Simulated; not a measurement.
# 1T-MgBr2 monolayer: dipole of the cell against applied field, fitted and tested on a withheld row

System: 1T-MgBr2 monolayer, 2 Br and 1 Mg in the cell. Cell as run: a = 3.773, b = 3.773, c = 21.029 Å, angles 90.0, 90.0, 120.0°, 3 atoms. From the study “1T-MgBr2 monolayer in a perpendicular field”.

Method: plane-wave DFT, PBEsol-D3(BJ), built-in PAW; response to a field along the normal, atoms held. Semilocal functionals give gaps that are too small, and excitons are not included. The field series itself is without spin-orbit coupling.

Computed values, one withheld:

```tsv
applied field (V/Å)	dipole of the cell (e·Å)
-0.2	-0.0603
-0.1	-0.0302
0	0.0000
0.1	0.0302
0.2	?
0.35	0.1056
```

Choose a law, fit it, and give the withheld dipole of the cell (applied field = 0.2 V/Å).

**Law.** In a weak field the induced dipole is proportional to the field, so the points should lie on a straight line whose intercept is the permanent dipole. In symbols, p = c0 + c1 F, with dipole of the cell in e·Å.

**Fit.** Least squares on 5 rows: the means are 0.03 for F and 0.00906 for the value; the sums about the means are Sxx = 0.178 and Sxy = 0.053701. So c1 = Sxy/Sxx = 0.301691 and c0 = 0.00906 − c1 × 0.03 = 9.2697e-6.

```tsv
applied field (V/Å)	computed	fit	computed − fit
-0.2	-0.0603	-0.06033	0.00003
-0.1	-0.0302	-0.03016	-0.00004
0	0.0000	0.00001	-0.00001
0.1	0.0302	0.03018	0.00002
0.35	0.1056	0.10560	0.00000
```

The slope, 0.302 e Å²/V, is the response of the cell; times 14.40 eV Å it is a polarisability volume α of 4.34 Å³. Over the cell's area of 12.33 Å², 4πα/A = 4.43 Å, which in a slab model is d (1 − 1/ε).

**Prediction.** At applied field = 0.2 V/Å the law predicts 0.06035 e·Å. The computed value is 0.0603 e·Å, within one unit of its last digit of the prediction. The row lies between fitted rows, so this is an interpolation. The miss is of the size of the rounding of the printed values.

Wall times in the study that this comes from, which may hold more runs than are used here (PBEsol-D3(BJ), MgBr2, 3 atoms, k-mesh 12×12×1, cutoff 420 eV):

| run | hardware | runs | wall time |
| --- | --- | --- | --- |
| SCF, bands and DOS | 4 threads of Arm Neoverse N1, shared host | 1 | 27 s |
| SCF and bands | 4 threads of Arm Neoverse N1, overloaded host | 4 | 19 to 31 s each |
| SCF, bands and DOS | 4 threads of Arm Neoverse N1, overloaded host | 1 | 35 s |

[Logs are printed without paths, hosts, clocks, repeated set-up lines and the standing remarks that a program may print on its own settings, such as how far it seeks lower states.]

[Hosts, paths, dates, database ids (printed as entryN), source tags and the programs' standing remarks are cut or masked in the printed files.]

[Maps of the electrostatic potential energy from the program leave out the sawtooth potential of an applied field or a dipole correction, so their vacuum need not be flat; planar profiles and work functions include it.]
